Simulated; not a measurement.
# One crystal, many levels of theory: GeH/GeH (chair multilayer)

Wanted: a ladder of band gaps for GeH/GeH (chair multilayer), from density functionals to G0W0.

Method: density functionals, hybrids and G0W0, plane waves, PAW.

### Step 1. Set-up

The cell holds 8 atoms: 4 Ge and 4 H. Cell: a = 4.047 Å, b = 4.047 Å, c = 40.600 Å, α = 90.0°, β = 90.0°, γ = 120.0°. Regions: layer 1 (GeH), 4 atoms (2 Ge and 2 H); layer 2 (GeH), 4 atoms (2 Ge and 2 H). Vacuum lies along c.

The structure was relaxed with PBE-D3(BJ). At the settings of the band run the largest force is still 0.05 eV/Å. The runs that relaxed it are not among those shown. The Coulomb interaction is cut off across the vacuum.

The logs state that the PAW files were generated under PBE.

### Step 2. PBE on the 6×6×1 mesh

Levels along a band path and on the mesh show where this functional puts the band edges.

This step: DFT, PBE, plane waves, PAW; PAW set soft_1.

input.yaml reads:

```yaml
crystal:
  lattice:
    - [4.0468565265, 0.0, 0.0]
    - [-2.0234282633, 3.5046805574, 0.0]
    - [0.0, 0.0, 40.6]
  atoms:
    - { symbol: Ge, position: [0.3333333333, 0.6666666667, 0.4493656809] }
    - { symbol: Ge, position: [0.6666666667, 0.3333333333, 0.4312639235] }
    - { symbol: H, position: [0.3333333333, 0.6666666667, 0.4874590013] }
    - { symbol: H, position: [0.6666666667, 0.3333333333, 0.3930794254] }
    - { symbol: Ge, position: [0.3333333333, 0.6666666667, 0.5687360765] }
    - { symbol: Ge, position: [0.6666666667, 0.3333333333, 0.5506343191] }
    - { symbol: H, position: [0.3333333333, 0.6666666667, 0.6069205746] }
    - { symbol: H, position: [0.6666666667, 0.3333333333, 0.5125409987] }
  periodic: [true, true, false]
kpoints:
  mp_grid: { grid: [6, 6, 1] }
  band_path:
    path:
      - [0, 0, 0]
      - [0.5, 0, 0]
      - [0.3333333333333, 0.3333333333333, 0]
      - [0, 0, 0]
    npoints: 10
hamiltonian:
  xc: pbe
  pseudopotentials: { kind: paw, paw: { folder: soft_1 } }
scf:
  occupations: { method: fermi_dirac, width: 0.02 }
  n_extra_bands: 6
output:
  eigenvalues: true
  forces: true
  stress: true
  write_density: true
  write_potential: true
  elf: true
  volumetric_format: npy
```

Run with:

```bash
dft run input.yaml --threads 4 --pin off --max-ram 17510MiB --backend cpu --events-out ev --progress --plain --runs-dir out
```

Numbers of over 12 decimals in the logs are rounded to 6 here.

The log of the run:

```text
scf.n_extra_bands = 6 over 30 filled bands (N_el = 60.0): the run solves 36 bands
Engine: dft, x86_64-unknown-linux-gnu
Pseudopotentials: kind: paw
Pseudopotential: Ge, paw, valence charge 14, recommended cutoff 420 eV (normal), soft_1/Ge.paw
Pseudopotential: H, paw, valence charge 1, recommended cutoff 420 eV (normal), soft_1/H.paw
Functional definition: PBE
  parameter kappa = 0.804
  parameter beta = 0.066725
  exchange = pbe_x(kappa = kappa, mu = beta*pi^2/3)
  correlation = pbe_c(beta = beta)
Crystal: 8 atoms, lattice volume = 575.827 Å³
Basis set: ecut = 420 eV, 11295 PW (Γ), exchange–correlation on 60×60×576 points (8 copies of the dense FFT grid, shifted against one another)
Bands: 36, of which v1, the nominal top of the filled ones, is band 30 counted from 1 (29 counted from 0)
Symmetry: 12 space group operations
Space group: P-3m1 (ITA 164), of the structure as read, at distance tolerance 8.3e-5 Å
k-points: 7 of 36
Non-local potential: Ge, projectors of the file, l = 0: 2, l = 1: 2, l = 2: 3, l = 3: 1
Non-local potential: H, projectors of the file, l = 0: 2, l = 1: 1
PAW form: soft (Blöchl's): semilocal exchange-correlation on the pseudo side does not see the compensation charge
PAW one-centre angular grid: Ge, 590 points (default); XC on 64 Gauss nodes
PAW one-centre angular grid: H, 110 points (default); XC on 64 Gauss nodes
Initial density: superposition of atomic densities (neutral atoms: chi_scale 0, normalization atom)
Initial wavefunctions: pseudopotential atomic-orbital guess
Functional: x = pbe(κ = 0.804, μ = 0.219515), c = pbe(β = 0.066725)
SCF iter   1: F=—  HF=-17243.507372 eV  |F-HF|=—  |Δ(HF+E_count)|=         —  Δρ=2.73e-2  dr2=3.52e0  ethr=3.10e-3  ⟨swp⟩=10.9  Hψ=1314  notcnv=0
preconditioner: auto → Resta (q_TF=auto, 1.872 Å⁻¹)  ε∞=1.6  [insulator: Δε(μ)=0.991 eV  Ē_g=9.140 eV  σ=0.020 eV  W_gap=1.00  n_scr=66 (ndim 8)  ℏωp=6.9 eV  f_vac=0.733  D(μ)=0.00/eV (n_scr^D=0)  ε∞_Penn≈1.6  vacuum switching on, ρ_ref=6.1e-3 e/Å³]
SCF iter   2: F=—  HF=-17242.725697 eV  |F-HF|=—  |Δ(HF+E_count)|=   7.82e-1  Δρ=1.18e-2  dr2=7.11e-1  ethr=3.10e-3  ⟨swp⟩=3.0  Hψ=405  notcnv=0  defer=11
SCF iter   3: F=—  HF=-17242.572923 eV  |F-HF|=—  |Δ(HF+E_count)|=   1.53e-1  Δρ=1.75e-3  dr2=5.86e-2  ethr=1.19e-3  ⟨swp⟩=3.6  Hψ=390  notcnv=0  defer=11
SCF iter   4: F=—  HF=-17242.566628 eV  |F-HF|=—  |Δ(HF+E_count)|=   6.29e-3  Δρ=9.51e-4  dr2=2.27e-2  ethr=9.76e-5  ⟨swp⟩=5.0  Hψ=446  notcnv=0  defer=11
SCF iter   5: F=—  HF=-17242.563855 eV  |F-HF|=—  |Δ(HF+E_count)|=   2.77e-3  Δρ=3.78e-4  dr2=2.17e-3  ethr=3.79e-5  ⟨swp⟩=3.3  Hψ=373  notcnv=0  defer=11
SCF iter   6: F=—  HF=-17242.563930 eV  |F-HF|=—  |Δ(HF+E_count)|=   7.44e-5  Δρ=8.11e-5  dr2=8.75e-5  ethr=3.62e-6  ⟨swp⟩=3.6  Hψ=510  notcnv=0  defer=11
SCF iter   7: F=—  HF=-17242.563988 eV  |F-HF|=—  |Δ(HF+E_count)|=   5.84e-5  Δρ=2.33e-5  dr2=2.57e-6  ethr=1.46e-7  ⟨swp⟩=2.4  Hψ=474  notcnv=0  defer=11
SCF iter   8: F=—  HF=-17242.563992 eV  |F-HF|=—  |Δ(HF+E_count)|=   3.57e-6  Δρ=4.99e-6  dr2=1.53e-7  ethr=4.29e-9  ⟨swp⟩=3.4  Hψ=495  notcnv=0  defer=11
SCF iter   9: F=-17242.563992 eV  HF=-17242.563992 eV  |F-HF|=1.38e-8  |Δ(HF+E_count)|=   2.34e-7  Δρ=1.22e-6  dr2=9.77e-9  ethr=1.67e-10  ⟨swp⟩=23.9  Hψ=2350  notcnv=0
SCF 1 converged in 9 iterations: F = -17242.563992 eV  dr2 = 9.77e-9
[...]
NSCF: frozen V_eff on 31 k-points
WARN: The output density's exchange-correlation potential varies sharply where the density is thin. Do not read a vacuum level from v_tot or v_xc, or from such a field of the output density. On a cell that repeats whose density bears no net charge and no dipole along the vacuum's axis use v_es (v_loc + v_h of the components); under efield.dipole_correction with no amplitude use v_es + v_field, which holds any externa [...]
SCF converged after 9 iterations
Free energy (F): -17242.563992 eV
Harris-Foulkes:  -17242.563992 eV  (|F-HF|=1.38e-8)
Internal energy: -17242.563992 eV  (E = F + TS)
E sigma→0 (E₀):  -17242.563992 eV
Fermi energy:    -4.394776 eV
--- Per-component energies (eV) ---
  E_band       = -1346.824984
  E_kinetic    = 422.013157
  E_local      = -176777.996103  (includes V_loc(G=0)·N_el)
  E_nonlocal   = 876.602444
  E_hartree    = 87805.823550
  E_xc         = -319.696600
  E_vxc        = -303.074434  (∫ρ·V_xc dr)
  E_paw        = -8059.663323  (= ΣΔE_a)
  E_vpaw       = -1176.017684  (= ΣTr[D̂ρ^β])
  E_aug_tail   = -0.003645  (compensation charges beyond the density's cutoff)
  E_ewald      = 78810.356527
  E_smearing   = -0.000000  (= −TS)
  E_closure    = 0.000000  (closes the sum)
  Σ components = -17242.563992   (vs F -17242.563992, Δ=0.00e0)
--- Forces (eV/Å), atoms counted from 1 ---
  atom   1  Ge    -0.00000000     0.00000000    -0.04964273
  atom   2  Ge     0.00000000    -0.00000000    -0.05114218
  atom   3  H      0.00000000    -0.00000000    -0.00839535
  atom   4  H     -0.00000000     0.00000000    -0.01419031
  atom   5  Ge    -0.00000000     0.00000000     0.05114218
  atom   6  Ge     0.00000000    -0.00000000     0.04964273
  atom   7  H      0.00000000    -0.00000000     0.01419031
  atom   8  H     -0.00000000     0.00000000     0.00839535
  max |Σ_I F_I| component: 6.94e-18 eV/Å
--- 2D stress c σ (N/m, compression-positive) ---
        1.026737       0.000000       0.000000
        0.000000       1.026737       0.000000
        0.000000       0.000000       0.000000
  P = ½ c Tr σ = 1.0267 N/m
--- Band table (eV; the first three rows and the last of 7) ---
  k-point 0: bands = [... 26 lower, -4.9403, -4.9403, -4.8865, -4.8865, -3.9183, -3.6350, -1.0468, -0.7842, ... 2 higher]
  k-point 1: bands = [... 26 lower, -6.9564, -6.5523, -5.4614, -5.4020, -2.5315, -2.3878, -1.0698 (-1.0698°), -0.7318 (-0.7318°), ... 2 higher]
  k-point 2: bands = [... 26 lower, -7.5799, -7.3531, -6.1815, -6.1179, -2.9527, -2.6774, -1.0485, -0.5975 (-0.5975°), ... 2 higher]
  k-point 6: bands = [... 26 lower, -8.2030, -8.1135, -7.7134, -7.7134, -1.1101, -0.9031, -0.9031, -0.0447, ... 2 higher]
  ° read free of the cell's end (the report's vacuum.weakly_bound_levels)
```

Elapsed: 2.9 s, on 4 threads of AMD EPYC 9R45, shared host; peak memory 1 GiB; 11 s of CPU time.

In the SCF lines HF is the Harris–Foulkes energy and dr2 the Hartree energy of the density residual, in eV; the loop may stop once dr2 is under the threshold and the program's other checks hold. Hψ counts applications of the Hamiltonian.

Numbers from this step:

| Item | Value |
| --- | --- |
| filled bands | 30 |
| gap | 0.9682 eV |
| valence top at | Γ |
| conduction bottom at | Γ |
| least direct gap | 0.9682 eV |
| cell height | 40.6 Å |
| thickness between outer atoms | 8.682 Å |
| ionisation potential (top face) | 4.887 eV |
| electron affinity (top face) | 3.918 eV |

Over mesh and path the gap is 0.968 eV, direct, at k = Γ. The program's warnings for this run: xc potential rough in thin density.

### Step 3. PBE+SOC on the 6×6×1 mesh

This run has two-component orbitals with spin-orbit coupling.

This step: DFT, PBE with spin-orbit coupling, plane waves, PAW; PAW set soft_1.

input.yaml, as its differences from that of step 2:

```diff
@@ -18,14 +18,13 @@
   band_path:
-    path:
-      - [0, 0, 0]
-      - [0.5, 0, 0]
-      - [0.3333333333333, 0.3333333333333, 0]
-      - [0, 0, 0]
-    npoints: 10
+    path: [[0.0, 0.0, 0.0], [0.5, 0.0, 0.0], [0.3333333333, 0.3333333333, 0.0]]
+    npoints: 1
 hamiltonian:
   xc: pbe
-  pseudopotentials: { kind: paw, paw: { folder: soft_1 } }
+  pseudopotentials: { kind: paw_fr, paw: { folder: soft_1 } }
 scf:
   occupations: { method: fermi_dirac, width: 0.02 }
-  n_extra_bands: 6
+  n_extra_bands: 12
+magnetization:
+  noncollinear: true
+  spin_orbit: true
 output:
@@ -34,5 +33 @@
   stress: true
-  write_density: true
-  write_potential: true
-  elf: true
-  volumetric_format: npy
```

The log of the run:

```text
[...]
non-collinear run that drives no moment, with spin-orbit: no starting moment large enough to seed its density (crystal.atoms[].spin), no starting occupations that ask for one, no magnetisation constraint and no magnetic field, so the semilocal B_xc is pinned to zero
Crystal: 8 atoms, lattice volume = 575.827 Å³
Basis set: ecut = 420 eV, 11295 PW (Γ), exchange–correlation on 60×60×576 points (8 copies of the dense FFT grid, shifted against one another)
Bands: 72, of which v1, the nominal top of the filled ones, is band 60 counted from 1 (59 counted from 0)
Symmetry: 12 space group operations + 12 with time reversal
[...]
k-points: 7 of 36
Projection manifold: j_resolved (fully-relativistic pseudo-atomic orbitals)
[...]
atom   5  Ge    -0.00000000     0.00000000     0.05152372
  atom   6  Ge     0.00000000    -0.00000000     0.04921043
  atom   7  H      0.00000000    -0.00000000     0.01242058
  atom   8  H     -0.00000000     0.00000000     0.01015633
  max |Σ_I F_I| component: 3.30e-17 eV/Å
--- 2D stress c σ (N/m, compression-positive) ---
        1.014026      -0.000000       0.000000
        0.000000       1.014026       0.000000
        0.000000       0.000000       0.000000
  P = ½ c Tr σ = 1.0140 N/m
--- Band table (eV; the first three rows and the last of 7) ---
  k-point 0: bands = [... 56 lower, -4.8463, -4.8463, -4.7912, -4.7912, -3.9167, -3.9167, -3.6346, -3.6346, ... 8 higher]
  k-point 1: bands = [... 56 lower, -5.4595, -5.4595, -5.3999, -5.3999, -2.5319, -2.5319, -2.3879, -2.3879, ... 8 higher]
  k-point 2: bands = [... 56 lower, -6.1800, -6.1800, -6.1164, -6.1164, -2.9518, -2.9518, -2.6765, -2.6765, ... 8 higher]
  k-point 6: bands = [... 56 lower, -7.7256, -7.7256, -7.6973, -7.6973, -1.1093, -1.1093, -0.9127, -0.9127, ... 8 higher]
  ° read free of the cell's end (the report's vacuum.weakly_bound_levels)
[key lines of the parts left out:]
SCF converged after 9 iterations
Magnetization: |M| = 0.0000 μB,  M = (+0.0000, +0.0000, +0.0000) μB
Free energy (F): -17242.960162 eV
Fermi energy:    -4.353345 eV
```

The job ended after 11 s (4 threads; peak memory 2.7 GiB).

This step gave:

- gap: 0.8745 eV
- valence top at: Γ
- conduction bottom at: Γ
- least direct gap: 0.8745 eV
- cell height: 40.6 Å
- thickness between outer atoms: 8.682 Å
- ionisation potential (top face): 4.791 eV
- electron affinity (top face): 3.917 eV

Over mesh and listed points the gap is 0.875 eV, direct, at k = Γ. PBE+SOC against PBE: 0.875 − 0.968 = −0.093 eV, with the same mesh, set of files (read in its fully relativistic form for the spin-orbit run) and cutoff, and both edges at the same k points. The spin-orbit run sees mesh and listed points alone, so its gap is an upper bound: the coupling can move an edge off these points, and the change over the zone, its sign included where it is small, is not known.

### Step 4. HSE06 on the 3×3×1 mesh

HSE06 mixes in a quarter of exact exchange at short range.

This step: DFT, HSE06, plane waves, PAW; PAW set soft_1.

input.yaml, as its differences from that of step 3:

```diff
@@ -16,3 +16,3 @@
 kpoints:
-  mp_grid: { grid: [6, 6, 1] }
+  mp_grid: { grid: [3, 3, 1] }
   band_path:
@@ -21,13 +21,8 @@
 hamiltonian:
-  xc: pbe
-  pseudopotentials: { kind: paw_fr, paw: { folder: soft_1 } }
+  xc: hse06
+  pseudopotentials: { kind: paw, paw: { folder: soft_1 } }
 scf:
-  occupations: { method: fermi_dirac, width: 0.02 }
-  n_extra_bands: 12
-magnetization:
-  noncollinear: true
-  spin_orbit: true
+  occupations: { method: fixed }
+  n_extra_bands: 6
 output:
   eigenvalues: true
-  forces: true
-  stress: true
```

The log of the run:

```text
[...]
davidson cushion auto → on  (no smearing: the cushion is to keep the highest requested band from converging to the state above it; pin scf.eigensolver.cushion to override)
Crystal: 8 atoms, lattice volume = 575.827 Å³
Basis set: ecut = 420 eV, 11295 PW (Γ)
Bands: 36, of which v1, the nominal top of the filled ones, is band 30 counted from 1 (29 counted from 0)
[... 1 set-up line as in the run before ...]
[...]
k-points: 3 of 9
[...]
Internal energy: -17245.619205 eV  (E = F + TS)
E sigma→0 (E₀):  -17245.619205 eV
Fermi energy:    -5.276477 eV
[...]
--- Band table (eV) ---
  k-point 0: bands = [... 26 lower, -5.3343, -5.3343, -5.2765, -5.2765, -3.4183, -3.1912, -0.7359, -0.5257, ... 2 higher]
  k-point 1: bands = [... 26 lower, -8.2914, -8.0164, -6.6603, -6.5928, -2.5561, -2.2593, -0.5869, -0.2001, ... 2 higher]
  k-point 2: bands = [... 26 lower, -8.7931, -8.7008, -8.4168, -8.4168, -0.7720, -0.4090, -0.4090, 0.3576, ... 2 higher]
  the weakly bound empty levels are not read free of the cell's end (exact_exchange)
[key lines of the parts left out:]
Free energy (F): -17245.619205 eV
```

The job ended after 32 s (4 threads; peak memory 4.3 GiB).

Numbers from this step:

```yaml
gap: 1.858 eV
valence_top_at: Γ
conduction_bottom_at: Γ
least_direct_gap: 1.858 eV
ionisation_potential_top_face: 5.276 eV
electron_affinity_top_face: 3.418 eV
exact_exchange_fraction: 0.25
```

Over mesh and listed points the gap is 1.858 eV, direct, at k = Γ. HSE06 against PBE: 1.858 − 0.968 = +0.890 eV. The runs also differ in mesh (6×6×1 and 3×3×1), so how much of this comes from the functional alone is not known.

### Step 5. G0W0@PBE, 3×3×1 mesh, 462 empty bands, screening to 50 eV, PAW set soft_1 files

G0W0 replaces the xc potential by a self-energy built once from the orbitals of the start. Levels are corrected in the window of bands that the input names, at points of the mesh.

This step: G0W0 on PBE, plane waves, PAW; PAW set soft_1.

input.yaml, as its differences from that of step 4:

```diff
@@ -17,7 +17,4 @@
   mp_grid: { grid: [3, 3, 1] }
-  band_path:
-    path: [[0.0, 0.0, 0.0], [0.5, 0.0, 0.0], [0.3333333333, 0.3333333333, 0.0]]
-    npoints: 1
 hamiltonian:
-  xc: hse06
+  xc: pbe
   pseudopotentials: { kind: paw, paw: { folder: soft_1 } }
@@ -25,4 +22,8 @@
   occupations: { method: fixed }
-  n_extra_bands: 6
-output:
-  eigenvalues: true
+  convergence: { dr2_threshold: 1.0e-10 }
+gw:
+  n_empty_bands: 462
+  ecut_chi: 50.0
+  qp_bands: [v2, c2]
+  qp_kpoints: band_edges
+  screening: { model: contour_deformation }
```

The log of the run:

```text
[...]
Crystal: 8 atoms, lattice volume = 575.827 Å³
Basis set: ecut = 420 eV, 11295 PW (Γ)
Bands: 38, of which v1, the nominal top of the filled ones, is band 30 counted from 1 (29 counted from 0)
[... 1 set-up line as in the run before ...]
[...]
k-points: 3 of 9
[...]
0    31     -3.8591   -10.0336    -3.7506   -14.3184  0.7053    -3.3054    -3.3249  root
     0    32     -3.5808    -9.5280    -3.7879   -13.7540  0.6946    -3.1273    -3.1426  root
     1    29     -6.1045   -15.3670     2.1543   -13.0104  0.6841    -6.3094    -6.3067  root
     1    30     -6.0402   -15.4360     2.1309   -13.1151  0.6865    -6.2323    -6.2302  root
     1    31     -2.8822    -7.3573    -3.8143   -11.3789  0.7089    -2.6721    -2.6750  root
     1    32     -2.6067    -7.6907    -3.9419   -11.8757  0.6954    -2.3591    -2.3637  root
[key lines of the parts left out:]
SCF converged after 12 iterations
Free energy (F): -17241.851975 eV
Fermi energy:    -4.804688 eV
```

It took 16 s on 4 threads; peak memory 3 GiB.

This step gave:

```yaml
bands_summed: 492
plane_waves_in_the_screening_matrix: 485
g0w0_gap_over_the_corrected_points: 1.601 eV
k_of_the_valence_top: 0, 0, 0
k_of_the_conduction_bottom: 0, 0, 0
starting_gap_on_the_mesh: 0.9456 eV
z_at_the_valence_top: 0.6965
z_at_the_conduction_bottom: 0.7053
least_direct_g0w0_gap_over_the_corrected_points: 1.601 eV
```

Over 2 of 3 irreducible mesh points the G0W0 gap is 1.601 eV, direct, at k = Γ. The PBE gap of this run on the mesh is 0.946 eV. The two states that bound the G0W0 gap lie that far apart at the start, so the correction of the gap is 1.601 − 0.946 = +0.655 eV.

### Step 6. Gap and time by level

Each gap is the least one over the points named; times are wall times on shared hosts, not benchmarks. A G0W0 time includes the run's own self-consistent start. Runs with listed points see these and the mesh alone, so an edge that moves elsewhere is missed. Rows marked * are further runs, not shown as steps, whose inputs differ from the G0W0 step on the same start in the columns given; solver thresholds can differ too.

```csv
level,mesh,"files, cutoff","bands summed, screening",points,gap (eV),valence top,conduction bottom,least direct gap (eV),time
PBE,6×6×1,"soft_1 PAW, 420 eV",-,mesh and path,0.968,Γ,Γ,0.968,2.9 s
PBE+SOC,6×6×1,"soft_1 PAW, 420 eV",-,mesh and listed points,0.875,Γ,Γ,0.875,11 s
HSE06,3×3×1,"soft_1 PAW, 420 eV",-,mesh and listed points,1.858,Γ,Γ,1.858,32 s
G0W0@PBE*,3×3×1,"soft_1 PAW, 420 eV","223, 28 eV",2 of 3 irreducible mesh points,1.461,Γ,Γ,1.461,5.7 s
G0W0@PBE,3×3×1,"soft_1 PAW, 420 eV","492, 50 eV",2 of 3 irreducible mesh points,1.601,Γ,Γ,1.601,16 s
```

### Step 7. Outcome

```yaml
pbe_over_mesh_and_path: 0.968 eV
pbe_soc_over_mesh_and_listed_points: 0.875 eV
hse06_over_mesh_and_listed_points: 1.858 eV
g0w0_pbe_492_bands_3x3x1_over_2_of_3_irreducible_mesh_points: 1.601 eV
known_limits: finite bands, screening cutoff and k mesh; no spin-orbit coupling in G0W0; screening cutoff under 40 eV in some runs
```

**Reading.** The rows run from 0.875 eV (PBE+SOC) to 1.858 eV (HSE06). They differ in mesh, bands and screening cutoff of G0W0 and the points over which the gap was sought as well as in level, so only pairs that share these are like for like. PBE+SOC against PBE: 0.875 − 0.968 = −0.093 eV, with the same mesh, set of files (read in its fully relativistic form for the spin-orbit run) and cutoff, and both edges at the same k points. The spin-orbit run sees mesh and listed points alone, so its gap is an upper bound: the coupling can move an edge off these points, and the change over the zone, its sign included where it is small, is not known. G0W0@PBE (492 bands, 3×3×1) moves the gap of its own start on the mesh by 1.601 − 0.946 = +0.655 eV, between the same two levels. Both edges that PBE shows over mesh and path lie at k points where levels were corrected. Levels at other points were not corrected, so a lower G0W0 gap elsewhere in the zone is not ruled out. What spin-orbit coupling does to the G0W0 levels was not computed, so no sum with the G0W0 gap is formed. For G0W0@PBE: from 223 bands and 28 eV to 492 bands and 50 eV the gap moves by 1.601 − 1.461 = +0.140 eV; bands and screening cutoff rise together, so their parts are not told apart. Two runs can't test a law of convergence, so the limit is not known. The G0W0 runs are scalar-relativistic. No pair of G0W0 runs that differ in the mesh alone is shown (3×3×1 is a supercell whose nearest images lie 12 Å apart), so the error from the mesh is not known here. G0W0 is shown with one set of atomic data (soft_1 PAW), so the error from the files is not known here. A screening cutoff under 40 eV is crude: G0W0@PBE with 223 bands at 28 eV.

[Paths, hosts, dates, memory and timing lines, banners, echoed tables and standing remarks are left out of the program output.]

[Logs are printed without paths, hosts, clocks, repeated set-up lines and the standing remarks that a program may print on its own settings, such as how far it seeks lower states.]

[Runs of the session that timed out or met a known fault of the program may be left out.]

[Cells called generated may have been cut or substituted from an entry of the Crystallography Open Database or the Materials Project.]

[Hosts, paths, dates, database ids (printed as entryN), source tags and the programs' standing remarks are cut or masked in the printed files.]
